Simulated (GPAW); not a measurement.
## 1T-IrSe2 monolayer: work function by functional and basis

How far do functional and basis move the work function of 1T-IrSe2 monolayer?

Main program and level: GPAW 26.7.0; GPAW, PAW setups; layer in a repeated cell with vacuum, relaxation of atoms and in-plane cell, in the first sound run; inputs show where later runs differ.

This is a report of a sequence of runs, with most program output left out.

### Step 1. The starting structure

The cell holds 3 atoms: 2 Se and 1 Ir. Cell: a = 3.560 Å, b = 3.560 Å, c = 18.807 Å, α = 90.0°, β = 90.0°, γ = 120.0°. Vacuum lies along c.

Coordinates:

```cif
data_structure
_symmetry_space_group_name_H-M 'P 1'
_symmetry_Int_Tables_number 1
_cell_length_a 3.5602
_cell_length_b 3.5602
_cell_length_c 18.8072
_cell_angle_alpha 90.000
_cell_angle_beta 90.000
_cell_angle_gamma 120.000
_cell_volume 206.45
loop_
_atom_site_label
_atom_site_type_symbol
_atom_site_fract_x
_atom_site_fract_y
_atom_site_fract_z
_atom_site_occupancy
Se1 Se 0.66667 0.33333 0.42537 1
Ir2 Ir 0.00000 0.00000 0.50000 1
Se3 Se 0.33333 0.66667 0.57463 1
```

### Step 2. Relaxing the atoms

The atoms are relaxed first, since the surface dipole, and with it the work function, follows the positions of the outer layers.

Contents of run.py:

```python
import json
import numpy as np
from ase import Atoms
from ase.filters import FrechetCellFilter
from ase.optimize import BFGS
from gpaw import GPAW, PW

slab = Atoms(
    ['Se', 'Ir', 'Se'],
    positions=[
        [1.78010, 1.02774, 8.00000],
        [0.00000, 0.00000, 9.40360],
        [-0.00000, 2.05549, 10.80720]],
    cell=[[3.56021, 0.0, 0.0], [-1.7801, 3.08323, 0.0], [0.0, 0.0, 18.8072]],
    pbc=[True, True, True])

slab.calc = GPAW(mode=PW(600), xc='PBE', kpts={'size': (9, 9, 1), 'gamma': True},
                 occupations={'name': 'fermi-dirac', 'width': 0.05}, nbands='160%',
                 convergence={'density': 1e-05}, maxiter=200,
                 symmetry={'tolerance': 1e-3}, txt='slab.txt')
result = {}
# The in-plane cell is free; stress needs a cell that repeats along all three vectors
path = []
opt = BFGS(FrechetCellFilter(slab, mask=[1, 1, 0, 0, 0, 1]), maxstep=0.2)
opt.attach(lambda: path.append((slab.get_potential_energy(), slab.positions.tolist(), slab.get_forces().tolist())))
result['relaxed'] = bool(opt.run(fmax=0.02, steps=45))
result['path'] = path
result['cell'] = slab.cell.tolist()
print('in-plane lattice', slab.cell.cellpar().round(4)[[0, 1, 5]])
energy = slab.get_potential_energy()
fermi = slab.calc.get_fermi_level()
v = slab.calc.get_electrostatic_potential().mean((0, 1)) - fermi
n = slab.calc.get_pseudo_density().mean((0, 1))
L = slab.cell[2, 2]
z = np.arange(len(v)) * L / len(v)
low, high = slab.positions[:, 2].min(), slab.positions[:, 2].max()
below, above = np.interp([low - 5.8, high + 5.8], z, v)
slopes = [np.interp(x, z, np.gradient(v, z)) for x in (low - 5.8, high + 5.8)]
eps = np.array([[slab.calc.get_eigenvalues(k, s) for k in range(len(slab.calc.get_ibz_k_points()))]
                for s in range(slab.calc.get_number_of_spins())]) - fermi
top, bottom = eps[eps < 0].max(), eps[eps > 0].min()
dipole = slab.get_dipole_moment()[2]
print(f'energy {energy:.4f} eV, Fermi level {fermi:.4f} eV, dipole {dipole:.5f} e A')
print(f'potential 5.8 A off the faces, from the Fermi level: lower {below:.4f} eV, upper {above:.4f} eV')
print(f'slope of the potential there: lower {slopes[0]:.5f}, upper {slopes[1]:.5f} eV/A')
print(f'nearest levels on the mesh: {top:.4f} and {bottom:.4f} eV')
print('magnetic moment', round(slab.get_magnetic_moment(), 3))
result.update(energy=energy, fermi=fermi, dipole=dipole, below=below, above=above, slopes=slopes, edges=[top, bottom],
              z=z.tolist(), v=v.tolist(), n=n.tolist(), positions=slab.positions.tolist(),
              forces=slab.get_forces(apply_constraint=False).tolist(), moments=slab.get_magnetic_moments().tolist())
json.dump(result, open('result.json', 'w'))
```

On the command line:

```console
$ OMP_NUM_THREADS=1 OPENBLAS_NUM_THREADS=1 python run.py
```

The job ended after 3.1 min (1 thread of Intel Xeon Platinum 8375C at 2.90GHz (Ice Lake), shared host; peak memory 0.33 GiB).

This step gave:

```yaml
dipole_along_the_normal: 1.71e-4 e·Å
levels_nearest_the_fermi_level_on_the_mesh: -0.05553, 0.02378 eV from the Fermi level
```

Electrostatic potential energy of an electron (without an applied field's), less the Fermi level, planar mean against z:

| z (Å) | electrostatic potential energy of an electron (without an applied field's), less the Fermi level, planar mean (eV) |
| --- | --- |
| 0.0 | 5.37 |
| 0.5 | 5.37 |
| 1.0 | 5.37 |
| 1.5 | 5.37 |
| 2.0 | 5.37 |
| 2.5 | 5.37 |
| 3.0 | 5.37 |
| 3.5 | 5.37 |
| 4.0 | 5.37 |
| 4.5 | 5.37 |
| 5.0 | 5.37 |
| 5.5 | 5.35 |
| 6.0 | 5.28 |
| 6.5 | 4.99 |
| 7.0 | 3.71 |
| 7.5 | -1.61 |
| 8.0 | -14.5 |
| 8.5 | -9.74 |
| 9.0 | -10.5 |
| 9.5 | -14.9 |
| 10.0 | -8.13 |
| 10.5 | -13.5 |
| 11.0 | -9.49 |
| 11.5 | 1.31 |
| 12.0 | 4.43 |
| 12.5 | 5.16 |
| 13.0 | 5.32 |
| 13.5 | 5.36 |
| 14.0 | 5.37 |
| 14.5 | 5.37 |
| 15.0 | 5.37 |
| 15.5 | 5.37 |
| 16.0 | 5.37 |
| 16.5 | 5.37 |
| 17.0 | 5.37 |
| 17.5 | 5.37 |
| 18.0 | 5.37 |
| 18.5 | 5.37 |

The pseudo valence density, planar mean by z:

| z (Å) | pseudo valence density, planar mean (e/Å³) |
| --- | --- |
| 0.00 | 0 |
| 0.52 | 0 |
| 1.04 | 0 |
| 1.57 | 0 |
| 2.09 | 0 |
| 2.44 | 0 |
| 2.96 | 0 |
| 3.48 | 3.9e-6 |
| 4.01 | 1.4e-5 |
| 4.53 | 6.1e-5 |
| 5.05 | 2.6e-4 |
| 5.57 | 0.00117 |
| 6.09 | 0.00542 |
| 6.62 | 0.0259 |
| 6.97 | 0.0714 |
| 7.49 | 0.250 |
| 8.01 | 0.211 |
| 8.53 | 0.486 |
| 9.06 | 0.860 |
| 9.58 | 1.17 |
| 10.10 | 0.535 |
| 10.62 | 0.240 |
| 11.14 | 0.308 |
| 11.67 | 0.115 |
| 12.02 | 0.0433 |
| 12.54 | 0.00912 |
| 13.06 | 0.00194 |
| 13.58 | 4.3e-4 |
| 14.11 | 9.8e-5 |
| 14.63 | 2.4e-5 |
| 15.15 | 5.1e-6 |
| 15.67 | 1.8e-6 |
| 16.20 | 0 |
| 16.54 | 0 |
| 17.07 | 0 |
| 17.59 | 0 |
| 18.11 | 0 |
| 18.63 | 0 |

The relaxation lowered the energy of the cell by 0.102 eV (energies extrapolated to zero smearing; the optimiser's log prints free energies). The largest force left on a free atom is 0.0073 eV/Å.

### Step 3. Plane waves, PBE

With the geometry fixed, the planar mean of the potential gives the vacuum level on each side.

This step: GPAW, PAW setups; slab in vacuum (GPAW 26.7.0).

The cell differs from the one that the last finished run ended in (c 18.807 → 18.599 Å).

run.py: that of step 2 with these lines changed.

```diff
@@ -3,4 +3,2 @@
 from ase import Atoms
-from ase.filters import FrechetCellFilter
-from ase.optimize import BFGS
 from gpaw import GPAW, PW
@@ -10,21 +8,14 @@
     positions=[
-        [1.78010, 1.02774, 8.00000],
-        [0.00000, 0.00000, 9.40360],
-        [-0.00000, 2.05549, 10.80720]],
-    cell=[[3.56021, 0.0, 0.0], [-1.7801, 3.08323, 0.0], [0.0, 0.0, 18.8072]],
-    pbc=[True, True, True])
+        [1.85591, 1.07151, 8.00000],
+        [0.00000, 0.00000, 9.29964],
+        [-0.00000, 2.14303, 10.59927]],
+    cell=[[3.71183, -0.0, 0.0], [-1.85591, 3.21454, 0.0], [0.0, 0.0, 18.5993]],
+    pbc=[True, True, False])
 
-slab.calc = GPAW(mode=PW(600), xc='PBE', kpts={'size': (9, 9, 1), 'gamma': True},
+slab.calc = GPAW(mode=PW(400), xc='PBE', kpts={'size': (9, 9, 1), 'gamma': True},
                  occupations={'name': 'fermi-dirac', 'width': 0.05}, nbands='160%',
                  convergence={'density': 1e-05}, maxiter=200,
+                 poissonsolver={'dipolelayer': 'xy'},
                  symmetry={'tolerance': 1e-3}, txt='slab.txt')
 result = {}
-# The in-plane cell is free; stress needs a cell that repeats along all three vectors
-path = []
-opt = BFGS(FrechetCellFilter(slab, mask=[1, 1, 0, 0, 0, 1]), maxstep=0.2)
-opt.attach(lambda: path.append((slab.get_potential_energy(), slab.positions.tolist(), slab.get_forces().tolist())))
-result['relaxed'] = bool(opt.run(fmax=0.02, steps=45))
-result['path'] = path
-result['cell'] = slab.cell.tolist()
-print('in-plane lattice', slab.cell.cellpar().round(4)[[0, 1, 5]])
 energy = slab.get_potential_energy()
```

Run time: 18 s. Hardware: 1 thread; peak memory 0.2 GiB.

Numbers from this step:

| Quantity | Value |
| --- | --- |
| dipole along the normal | -1.37e-4 e·Å |
| levels nearest the Fermi level on the mesh | -0.05553, 0.02382 eV from the Fermi level |
| upper work function | 5.377 eV |
| lower work function | 5.372 eV |

The electrostatic potential energy of an electron (without an applied field's), less the Fermi level, planar mean by z:

| z (Å) | electrostatic potential energy of an electron (without an applied field's), less the Fermi level, planar mean (eV) |
| --- | --- |
| 0.0 | 5.37 |
| 0.5 | 5.37 |
| 1.0 | 5.37 |
| 1.5 | 5.37 |
| 2.0 | 5.37 |
| 2.5 | 5.37 |
| 3.0 | 5.37 |
| 3.5 | 5.37 |
| 4.0 | 5.37 |
| 4.5 | 5.37 |
| 5.0 | 5.37 |
| 5.5 | 5.34 |
| 6.0 | 5.25 |
| 6.5 | 4.86 |
| 7.0 | 3.11 |
| 7.5 | -3.88 |
| 8.0 | -15.5 |
| 8.5 | -8.40 |
| 9.0 | -12.2 |
| 9.5 | -13.8 |
| 10.0 | -7.87 |
| 10.5 | -15.1 |
| 11.0 | -6.46 |
| 11.5 | 2.35 |
| 12.0 | 4.68 |
| 12.5 | 5.22 |
| 13.0 | 5.34 |
| 13.5 | 5.37 |
| 14.0 | 5.37 |
| 14.5 | 5.38 |
| 15.0 | 5.38 |
| 15.5 | 5.38 |
| 16.0 | 5.38 |
| 16.5 | 5.38 |
| 17.0 | 5.38 |
| 17.5 | 5.38 |
| 18.0 | 5.38 |

The pseudo valence density, planar mean by z:

| z (Å) | pseudo valence density, planar mean (e/Å³) |
| --- | --- |
| 0.00 | -1.5e-6 |
| 0.62 | 1.3e-6 |
| 1.24 | 0 |
| 1.86 | 0 |
| 2.48 | 1.6e-6 |
| 3.10 | 0 |
| 3.72 | 1.1e-5 |
| 4.34 | 4.7e-5 |
| 5.17 | 4.9e-4 |
| 5.79 | 0.00296 |
| 6.41 | 0.0188 |
| 7.03 | 0.112 |
| 7.65 | 0.313 |
| 8.27 | 0.396 |
| 8.89 | 0.758 |
| 9.51 | 1.11 |
| 10.13 | 0.500 |
| 10.75 | 0.234 |
| 11.37 | 0.186 |
| 11.99 | 0.0348 |
| 12.61 | 0.00547 |
| 13.23 | 8.9e-4 |
| 14.05 | 8.6e-5 |
| 14.67 | 1.3e-5 |
| 15.29 | 4.9e-6 |
| 15.91 | 0 |
| 16.53 | 0 |
| 17.15 | 0 |
| 17.77 | 0 |
| 18.39 | 1.6e-6 |

The potential is flat to 3.6e-5 eV/Å where it is read, so the vacuum is wide enough.

### Step 4. Self-consistent run: xc = "RPBE"

The same geometry under RPBE, to see how far the functional moves the levels against the vacuum.

run.py: that of step 3 with these lines changed.

```diff
@@ -14,3 +14,3 @@
 
-slab.calc = GPAW(mode=PW(400), xc='PBE', kpts={'size': (9, 9, 1), 'gamma': True},
+slab.calc = GPAW(mode=PW(400), xc='RPBE', kpts={'size': (9, 9, 1), 'gamma': True},
                  occupations={'name': 'fermi-dirac', 'width': 0.05}, nbands='160%',
```

It took 19 s on 1 thread; peak memory 0.2 GiB.

Numbers from this step:

- levels nearest the Fermi level on the mesh: -0.05678, 0.02588 eV from the Fermi level
- upper work function: 5.294 eV
- lower work function: 5.290 eV

The electrostatic potential energy of an electron (without an applied field's), less the Fermi level, planar mean by z:

z (Å), electrostatic potential energy of an electron (without an applied field's), less the Fermi level, planar mean (eV) and a bar from the least value:
```
      0.0        5.3 ##############################
      0.5        5.3 ##############################
      1.0        5.3 ##############################
      1.5        5.3 ##############################
      2.0        5.3 ##############################
      2.5        5.3 ##############################
      3.0        5.3 ##############################
      3.5        5.3 ##############################
      4.0        5.3 ##############################
      4.5        5.3 ##############################
      5.0        5.3 ##############################
      5.5        5.3 ##############################
      6.0        5.2 ##############################
      6.5        4.8 #############################
      7.0        3.0 ###########################
      7.5       -4.0 #################
      8.0      -15.6 
      8.5       -8.5 ##########
      9.0      -12.3 #####
      9.5      -13.8 ###
     10.0       -8.0 ###########
     10.5      -15.2 #
     11.0       -6.6 #############
     11.5        2.3 ##########################
     12.0        4.6 #############################
     12.5        5.1 ##############################
     13.0        5.3 ##############################
     13.5        5.3 ##############################
     14.0        5.3 ##############################
     14.5        5.3 ##############################
     15.0        5.3 ##############################
     15.5        5.3 ##############################
     16.0        5.3 ##############################
     16.5        5.3 ##############################
     17.0        5.3 ##############################
     17.5        5.3 ##############################
     18.0        5.3 ##############################
```

The pseudo valence density, planar mean oscillates, so the rows of the table below give means over windows of 1 Å about each position, cut where the curve ends. Its maxima inside the range that stand out by 2 % of the span (Å: e/Å³): 7.6: 0.313, 9.3: 1.32, 11.0: 0.313. Its minima: 8.1: 0.227, 10.5: 0.227.

Table of pseudo valence density, planar mean by z; means over each step:

| z (Å) | pseudo valence density, planar mean (e/Å³) |
| --- | --- |
| 4 | 3.0e-5 |
| 5 | 4.8e-4 |
| 6 | 0.00852 |
| 7 | 0.127 |
| 8 | 0.318 |
| 9 | 0.921 |
| 10 | 0.592 |
| 11 | 0.244 |
| 12 | 0.0484 |
| 13 | 0.00263 |
| 14 | 1.6e-4 |
| 15 | 9.9e-6 |

Force by atom:

| atom | x (eV/Å) | y (eV/Å) | z (eV/Å) | size |
| --- | --- | --- | --- | --- |
| Se1 | 0.000 | 0.000 | -0.212 | 0.212 |
| Ir2 | 0.000 | 0.000 | 0.000 | 0.000 |
| Se3 | 0.000 | 0.000 | 0.212 | 0.212 |

The upper face's work function is 5.294 eV, against 5.377 eV in the first plane-wave PBE run at this geometry.

### Step 5. Self-consistent run: xc = "LDA"

The same geometry under LDA, to see how far the functional moves the levels against the vacuum.

run.py: that of step 4 with these lines changed.

```diff
@@ -14,3 +14,3 @@
 
-slab.calc = GPAW(mode=PW(400), xc='RPBE', kpts={'size': (9, 9, 1), 'gamma': True},
+slab.calc = GPAW(mode=PW(400), xc='LDA', kpts={'size': (9, 9, 1), 'gamma': True},
                  occupations={'name': 'fermi-dirac', 'width': 0.05}, nbands='160%',
```

It took 16 s on 1 thread; peak memory 0.19 GiB.

Numbers from this step:

| Item | Value |
| --- | --- |
| dipole along the normal | -1.35e-4 e·Å |
| levels nearest the Fermi level on the mesh | -0.05438, 0.01948 eV from the Fermi level |
| upper work function | 5.606 eV |
| lower work function | 5.602 eV |

The electrostatic potential energy of an electron (without an applied field's), less the Fermi level, planar mean by z:

| z (Å) | electrostatic potential energy of an electron (without an applied field's), less the Fermi level, planar mean (eV) |
| --- | --- |
| 0.0 | 5.60 |
| 0.5 | 5.60 |
| 1.0 | 5.60 |
| 1.5 | 5.60 |
| 2.0 | 5.60 |
| 2.5 | 5.60 |
| 3.0 | 5.60 |
| 3.5 | 5.60 |
| 4.0 | 5.60 |
| 4.5 | 5.60 |
| 5.0 | 5.60 |
| 5.5 | 5.57 |
| 6.0 | 5.49 |
| 6.5 | 5.09 |
| 7.0 | 3.35 |
| 7.5 | -3.61 |
| 8.0 | -15.2 |
| 8.5 | -8.08 |
| 9.0 | -11.9 |
| 9.5 | -13.5 |
| 10.0 | -7.56 |
| 10.5 | -14.8 |
| 11.0 | -6.18 |
| 11.5 | 2.59 |
| 12.0 | 4.92 |
| 12.5 | 5.45 |
| 13.0 | 5.57 |
| 13.5 | 5.60 |
| 14.0 | 5.60 |
| 14.5 | 5.61 |
| 15.0 | 5.61 |
| 15.5 | 5.61 |
| 16.0 | 5.61 |
| 16.5 | 5.61 |
| 17.0 | 5.61 |
| 17.5 | 5.61 |
| 18.0 | 5.61 |

The upper face's work function is 5.606 eV, against 5.377 eV in the first plane-wave PBE run at this geometry.

### Step 6. OptPBE vdW: xc = "optPBE-vdW"

The same geometry under optPBE-vdW, to see how far the functional moves the levels against the vacuum (the van der Waals functionals take revPBE setups).

run.py: that of step 5 with these lines changed.

```diff
@@ -14,3 +14,3 @@
 
-slab.calc = GPAW(mode=PW(400), xc='LDA', kpts={'size': (9, 9, 1), 'gamma': True},
+slab.calc = GPAW(mode=PW(400), xc='optPBE-vdW', kpts={'size': (9, 9, 1), 'gamma': True},
                  occupations={'name': 'fermi-dirac', 'width': 0.05}, nbands='160%',
```

The job ended after 27 s (1 thread; peak memory 0.35 GiB).

This step gave:

```
dipole along the normal                    : -1.37e-4 e·Å
levels nearest the Fermi level on the mesh : -0.04731, 0.02613 eV from the Fermi level
upper work function                        : 5.620 eV
lower work function                        : 5.615 eV
```

Table of electrostatic potential energy of an electron (without an applied field's), less the Fermi level, planar mean by z:

z (Å), electrostatic potential energy of an electron (without an applied field's), less the Fermi level, planar mean (eV) and a bar from the least value:
```
        0        5.6 ##############################
        1        5.6 ##############################
        2        5.6 ##############################
        3        5.6 ##############################
        4        5.6 ##############################
        5        5.6 ##############################
        6        5.5 ##############################
        7        3.2 ###########################
        8      -15.5 
        9      -12.2 #####
       10       -7.9 ###########
       11       -6.4 #############
       12        4.9 #############################
       13        5.6 ##############################
       14        5.6 ##############################
       15        5.6 ##############################
       16        5.6 ##############################
       17        5.6 ##############################
       18        5.6 ##############################
```

The upper face's work function is 5.620 eV, against 5.377 eV in the first plane-wave PBE run at this geometry.

### Step 7. Self-consistent run: xc = "vdW-DF2"

The same geometry under vdW-DF2, to see how far the functional moves the levels against the vacuum (the van der Waals functionals take revPBE setups).

run.py: that of step 6 with these lines changed.

```diff
@@ -14,3 +14,3 @@
 
-slab.calc = GPAW(mode=PW(400), xc='optPBE-vdW', kpts={'size': (9, 9, 1), 'gamma': True},
+slab.calc = GPAW(mode=PW(400), xc='vdW-DF2', kpts={'size': (9, 9, 1), 'gamma': True},
                  occupations={'name': 'fermi-dirac', 'width': 0.05}, nbands='160%',
```

It took 28 s on 1 thread; peak memory 0.35 GiB.

Numbers from this step:

- levels nearest the Fermi level on the mesh: -0.03918, 0.02524 eV from the Fermi level
- upper work function: 5.770 eV
- lower work function: 5.766 eV

Table of electrostatic potential energy of an electron (without an applied field's), less the Fermi level, planar mean by z:

| z (Å) | electrostatic potential energy of an electron (without an applied field's), less the Fermi level, planar mean (eV) |
| --- | --- |
| 0.0 | 5.77 |
| 0.5 | 5.77 |
| 1.0 | 5.77 |
| 1.5 | 5.77 |
| 2.0 | 5.77 |
| 2.5 | 5.77 |
| 3.0 | 5.77 |
| 3.5 | 5.76 |
| 4.0 | 5.76 |
| 4.5 | 5.76 |
| 5.0 | 5.75 |
| 5.5 | 5.72 |
| 6.0 | 5.61 |
| 6.5 | 5.15 |
| 7.0 | 3.28 |
| 7.5 | -3.84 |
| 8.0 | -15.6 |
| 8.5 | -8.56 |
| 9.0 | -12.4 |
| 9.5 | -14.0 |
| 10.0 | -8.05 |
| 10.5 | -15.2 |
| 11.0 | -6.45 |
| 11.5 | 2.49 |
| 12.0 | 4.96 |
| 12.5 | 5.56 |
| 13.0 | 5.72 |
| 13.5 | 5.75 |
| 14.0 | 5.76 |
| 14.5 | 5.77 |
| 15.0 | 5.77 |
| 15.5 | 5.77 |
| 16.0 | 5.77 |
| 16.5 | 5.77 |
| 17.0 | 5.77 |
| 17.5 | 5.77 |
| 18.0 | 5.77 |

The upper face's work function is 5.770 eV, against 5.377 eV in the first plane-wave PBE run at this geometry.

### Step 8. Self-consistent run: xc = "revPBE"

The same geometry under revPBE, to see how far the functional moves the levels against the vacuum.

run.py: that of step 7 with these lines changed.

```diff
@@ -14,3 +14,3 @@
 
-slab.calc = GPAW(mode=PW(400), xc='vdW-DF2', kpts={'size': (9, 9, 1), 'gamma': True},
+slab.calc = GPAW(mode=PW(400), xc='revPBE', kpts={'size': (9, 9, 1), 'gamma': True},
                  occupations={'name': 'fermi-dirac', 'width': 0.05}, nbands='160%',
```

Run time: 19 s. Hardware: 1 thread; peak memory 0.2 GiB.

This step gave:

```
levels nearest the Fermi level on the mesh : -0.05739, 0.02566 eV from the Fermi level
upper work function                        : 5.287 eV
lower work function                        : 5.283 eV
```

The upper face's work function is 5.287 eV, against 5.377 eV in the first plane-wave PBE run at this geometry.

(Part 1 of 2 ends here.)

[Logs are printed without paths, hosts, clocks, repeated set-up lines and the standing remarks that a program may print on its own settings, such as how far it seeks lower states.]

[Hosts, paths, dates, database ids (printed as entryN), source tags and the programs' standing remarks are cut or masked in the printed files.]
